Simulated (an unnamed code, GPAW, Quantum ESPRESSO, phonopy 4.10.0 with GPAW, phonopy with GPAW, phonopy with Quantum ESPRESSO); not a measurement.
# LiNb (Pm-3m): zone-centre modes from displaced atoms, part 2 of 2

Wanted: relaxed cell and Γ modes of LiNb (Pm-3m), from more than one program.

Quantum ESPRESSO 7.5; DFT LDA, scalar-relativistic, plane waves, JTH PAW pseudopotentials (first level; the others are named where they enter).

So far. Step 2 (A probe with smearing): No gap opens on this mesh, so smearing is kept; the start stands at -14 GPa. Step 5 (From forces to phonons, Quantum ESPRESSO LDA (own cell)): The lowest optical mode at Γ lies at 483 cm⁻¹.

The structure was built from a prototype and need not be the compound's stable phase.

### 8. Force constants by phonopy, GPAW LDA (own cell)

Level of this step: DFT LDA, scalar-relativistic, plane waves, GPAW PAW setups (phonopy 4.10.0 with GPAW).

The input, phonons.py:

```python
import numpy as np
import phonopy

ph = phonopy.load('phonopy_disp.yaml', produce_fc=False, is_nac=False)
f = np.load('forces.npy')
ph.forces = f - f.mean(axis=1, keepdims=True)
ph.produce_force_constants()
ph.symmetrize_force_constants()
ph.run_qpoints([[0, 0, 0]])
print('THz', np.round(ph.qpoints.frequencies[0], 3))
ph.set_irreps([0, 0, 0], degeneracy_tolerance=0.05)
ph.show_irreps()
```

Started as:

```
$ python phonons.py
```

What it wrote:

```text
THz [-0.    -0.    -0.    14.608 14.608 14.608]

-------------------------------
  Irreducible representations
-------------------------------
q-point: [0. 0. 0.]
Point group: m-3m
Point group at q-point: m-3m

Original rotation matrices:

     1         2         3         4         5         6
 --------  --------  --------  --------  --------  --------
  1  0  0  -1  0  0   0 -1  0   0  1  0  -1  0  0   1  0  0
  0  1  0   0 -1  0   1  0  0  -1  0  0   0 -1  0   0  1  0
  0  0  1   0  0 -1   0  0  1   0  0 -1   0  0  1   0  0 -1

     7         8         9        10        11        12
 --------  --------  --------  --------  --------  --------
  0  1  0   0 -1  0   1  0  0  -1  0  0   0 -1  0   0  1  0
 -1  0  0   1  0  0   0 -1  0   0  1  0  -1  0  0   1  0  0
  0  0  1   0  0 -1   0  0 -1   0  0  1   0  0 -1   0  0  1

    13        14        15        16        17        18
 --------  --------  --------  --------  --------  --------
 -1  0  0   1  0  0   0  1  0   0 -1  0   0  0  1   0  0 -1
  0  1  0   0 -1  0   1  0  0  -1  0  0   1  0  0  -1  0  0
  0  0 -1   0  0  1   0  0 -1   0  0  1   0  1  0   0 -1  0

    19        20        21        22        23        24
 --------  --------  --------  --------  --------  --------
  0  0  1   0  0 -1   0  0  1   0  0 -1   0  0  1   0  0 -1
  0 -1  0   0  1  0  -1  0  0   1  0  0   0  1  0   0 -1  0
  1  0  0  -1  0  0   0 -1  0   0  1  0  -1  0  0   1  0  0

    25        26        27        28        29        30
 --------  --------  --------  --------  --------  --------
  0  0 -1   0  0  1   0  0 -1   0  0  1   0  0 -1   0  0  1
  1  0  0  -1  0  0   0 -1  0   0  1  0  -1  0  0   1  0  0
  0 -1  0   0  1  0  -1  0  0   1  0  0   0  1  0   0 -1  0

    31        32        33        34        35        36
 --------  --------  --------  --------  --------  --------
  0  0 -1   0  0  1   0  1  0   0 -1  0   1  0  0  -1  0  0
[...]
37        38        39        40        41        42
 --------  --------  --------  --------  --------  --------
[...]
43        44        45        46        47        48
 --------  --------  --------  --------  --------  --------
[...]
Transformation matrix:

 1.000  0.000  0.000
 0.000  1.000  0.000
 0.000  0.000  1.000

Rotation matrices after transformation matrix:

     E         i        C4        S4       C4^2       sgh
 --------  --------  --------  --------  --------  --------
[...]
C4        S4       C4^2       sgh       C2        sgd
 --------  --------  --------  --------  --------  --------
[...]
C4^2       sgh       C2        sgd       C3        S6
 --------  --------  --------  --------  --------  --------
[...]
C2        sgd       C3        S6        C4        S4
 --------  --------  --------  --------  --------  --------
[...]
C3        S6        C2        sgd       C3        S6
 --------  --------  --------  --------  --------  --------
[...]
C4        S4        C3        S6        C4        S4
 --------  --------  --------  --------  --------  --------
[...]
0  1  0   0 -1  0   0  0  1   0  0 -1   0  0  1   0  0 -1
  1  0  0  -1  0  0   1  0  0  -1  0  0   0 -1  0   0  1  0

    C3        S6        C2        sgd       C3        S6
 --------  --------  --------  --------  --------  --------
  0 -1  0   0  1  0  -1  0  0   1  0  0   0 -1  0   0  1  0
  0  0  1   0  0 -1   0  0  1   0  0 -1   0  0 -1   0  0  1
 -1  0  0   1  0  0   0  1  0   0 -1  0   1  0  0  -1  0  0

    C2        sgd       C3        S6        C4        S4
 --------  --------  --------  --------  --------  --------
 -1  0  0   1  0  0   0  1  0   0 -1  0   1  0  0  -1  0  0
  0  0 -1   0  0  1   0  0 -1   0  0  1   0  0 -1   0  0  1
  0 -1  0   0  1  0  -1  0  0   1  0  0   0  1  0   0 -1  0

Character table:

  1 (  -0.000): T1u
    ( 3,   0.0) ( 3, 180.0) ( 1,   0.0) ( 1, 180.0) ( 1, 180.0) ( 1,   0.0)
    ( 1,   0.0) ( 1, 180.0) ( 1, 180.0) ( 1,   0.0) ( 1, 180.0) ( 1,   0.0)
    ( 1, 180.0) ( 1,   0.0) ( 1, 180.0) ( 1,   0.0) ( 0,   0.0) ( 0,   0.0)
    ( 1, 180.0) ( 1,   0.0) ( 0,   0.0) ( 0,   0.0) ( 1,   0.0) ( 1, 180.0)
    ( 0,   0.0) ( 0,   0.0) ( 1, 180.0) ( 1,   0.0) ( 0,   0.0) ( 0,   0.0)
    ( 1,   0.0) ( 1, 180.0) ( 0,   0.0) ( 0,   0.0) ( 1,   0.0) ( 1, 180.0)
    ( 0,   0.0) ( 0,   0.0) ( 1, 180.0) ( 1,   0.0) ( 0,   0.0) ( 0,   0.0)
    ( 1, 180.0) ( 1,   0.0) ( 0,   0.0) ( 0,   0.0) ( 1,   0.0) ( 1, 180.0)

  4 (  14.608): T1u
    ( 3,   0.0) ( 3, 180.0) ( 1,   0.0) ( 1, 180.0) ( 1, 180.0) ( 1,   0.0)
    ( 1,   0.0) ( 1, 180.0) ( 1, 180.0) ( 1,   0.0) ( 1, 180.0) ( 1,   0.0)
    ( 1, 180.0) ( 1,   0.0) ( 1, 180.0) ( 1,   0.0) ( 0,   0.0) ( 0,   0.0)
    ( 1, 180.0) ( 1,   0.0) ( 0,   0.0) ( 0,   0.0) ( 1,   0.0) ( 1, 180.0)
    ( 0,   0.0) ( 0,   0.0) ( 1, 180.0) ( 1,   0.0) ( 0,   0.0) ( 0,   0.0)
    ( 1,   0.0) ( 1, 180.0) ( 0,   0.0) ( 0,   0.0) ( 1,   0.0) ( 1, 180.0)
    ( 0,   0.0) ( 0,   0.0) ( 1, 180.0) ( 1,   0.0) ( 0,   0.0) ( 0,   0.0)
    ( 1, 180.0) ( 1,   0.0) ( 0,   0.0) ( 0,   0.0) ( 1,   0.0) ( 1, 180.0)
```

Numbers from this step:

```yaml
highest_optical_zone_centre_mode_no_lo_to_term: 487.3 cm⁻¹
lowest_optical_zone_centre_mode: 487.3 cm⁻¹
```

No LO-TO term; unit eigenvectors of the mass-weighted matrix. Modes at Γ, with each element's share of the kinetic energy:

```tsv
mode	frequency (cm⁻¹)	symmetry	Li %	Nb %
1	0.0	T1u	7	93
2	0.0	T1u	7	93
3	0.0	T1u	7	93
4	487.3	T1u	93	7
5	487.3	T1u	93	7
6	487.3	T1u	93	7
```

The highest optical mode goes from 483 cm⁻¹ in the first level to 487 cm⁻¹, in a cell 0.5 % larger.

### 9. The two compared: Quantum ESPRESSO LDA JTH PAW 50 (own cell) and GPAW LDA 650 (own cell)

Both runs label their modes, so like is set beside like.

Numbers from this step:

- root-mean-square difference: 4.01 cm⁻¹
- largest difference: 4.01 cm⁻¹

Optical modes, paired by symmetry label. Frequencies side by side, by row:

```tsv
q (reciprocal lattice)	mode	Quantum ESPRESSO LDA JTH PAW 50 (own cell) (cm⁻¹)	GPAW LDA 650 (own cell) (cm⁻¹)
0 0 0	4	483.3	487.3
0 0 0	5	483.3	487.3
0 0 0	6	483.3	487.3
```

The largest difference on the solved modes is 4.0 cm⁻¹, 0.83 % of the first level's highest frequency, on a mode that goes from 483 to 487 cm⁻¹.

### 10. Displaced cells, GPAW LDA dzp

Atomic orbitals (dzp) on a grid make a smaller and less complete basis than plane waves.

This step: DFT LDA, scalar-relativistic, numerical atomic orbitals (dzp), GPAW PAW setups (GPAW 26.7.0).

The input, forces.py:

```python
import os
import numpy as np
from ase.io import read, write
from gpaw import GPAW, FermiDirac
from glob import glob
from ase.parallel import parprint, world

def calculator(label):
    return GPAW(mode='lcao', basis='dzp', h=0.14, xc='LDA', kpts={'size': (14, 14, 14), 'gamma': True},
                occupations=FermiDirac(0.1), convergence={'density': 1e-7}, maxiter=200, txt=label + '.txt')

forces = []
for name in sorted(glob('POSCAR-*')):
    atoms = read(name, format='vasp')
    atoms.calc = calculator(name.replace('POSCAR', 'disp'))
    forces.append(atoms.get_forces())
    parprint(name, 'energy', round(atoms.get_potential_energy(), 6), 'eV  largest force', round(float(abs(forces[-1]).max()), 5), 'eV/A', flush=True)
if world.rank == 0:
    np.save('forces.npy', np.array(forces))
```

The input, POSCAR:

```
Li Nb
 1.0000000000000000
     3.0609703999999991    0.0000000000000000    0.0000000000000000
     0.0000000000000000    3.0609703999999991    0.0000000000000000
     0.0000000000000000    0.0000000000000000    3.0609703999999991
 Li  Nb 
   1   1
Direct
  0.0000000000000000  0.0000000000000000  0.0000000000000000
  0.5000000000000000  0.5000000000000000  0.5000000000000000
```

The input, displace.py:

```python
import phonopy
from phonopy.interface.calculator import read_crystal_structure, write_supercells_with_displacements

cell, info = read_crystal_structure('POSCAR', interface_mode='vasp')
ph = phonopy.Phonopy(cell, supercell_matrix=[1, 1, 1], primitive_matrix='P')
ph.generate_displacements(distance=0.01)
write_supercells_with_displacements('vasp', ph.supercell, ph.supercells_with_displacements)
ph.save('phonopy_disp.yaml')
print(len(ph.supercells_with_displacements), 'displaced supercells of', len(ph.supercell), 'atoms')
```

Started as:

```
$ python displace.py
$ mpirun -n 2 gpaw python forces.py
```

What it wrote:

```text

```

The run was cut off at its time limit.

The time allotted to this level ran out, so this level gives no phonons.

### 11. The ladder

Results are set side by side.

Optical modes at the zone centre, no LO-TO term. Levels:

```tsv
level	volume (Å³/atom)	highest (cm⁻¹)	median (cm⁻¹)	lowest optical (cm⁻¹)	imaginary modes
Quantum ESPRESSO LDA JTH PAW 50 (own cell)	14.34	483.3	483.3	483.3	0
GPAW LDA 650 (own cell)	14.4	487.3	487.3	487.3	0
```

The highest mode spans 483.3 to 487.3 cm⁻¹ over the rows.

### 12. Results

```
space group after relaxation                                                : Pm-3m
highest and lowest optical mode, Quantum ESPRESSO LDA JTH PAW 50 (own cell) : 483 and 483 cm⁻¹
highest and lowest optical mode, GPAW LDA 650 (own cell)                    : 487 and 487 cm⁻¹
highest optical zone-centre mode (no LO-TO term) (first level)              : 483.3 cm⁻¹
```

In words: With Quantum ESPRESSO LDA the optical modes of LiNb at the zone centre lie at 483 cm⁻¹, so it is stable at Γ. Each in its own relaxed cell, GPAW LDA 650 misses Quantum ESPRESSO LDA JTH PAW 50 by 0.83 % of its highest frequency (root mean square). The levels ran on unlike k meshes (12×12×12 and 14×14×14), which enters the differences in a metal. No phonons were obtained from GPAW LDA dzp. No row of the table has an imaginary mode at the zone centre; other wavevectors were not solved. These are harmonic frequencies at zero temperature: anharmonic shifts and linewidths and thermal expansion are left out. In a metal the frequencies hang on the k mesh and the smearing, most of all near Kohn anomalies. The unnamed code's run uses PAW files made for PBE under another functional. The structure is a hypothetical one, built on a prototype. The electrons are smeared by 0.1 eV in the forces, which acts like an electron temperature; in a metal or semimetal, modes can move by several per cent with it and with the k mesh.

[Host names and launcher messages were left out of these logs when they were recorded.]

[Logs are printed without paths, hosts, clocks, repeated set-up lines and the standing remarks that a program may print on its own settings, such as how far it seeks lower states.]

[Hosts, paths, dates, database ids (printed as entryN), source tags and the programs' standing remarks are cut or masked in the printed files.]
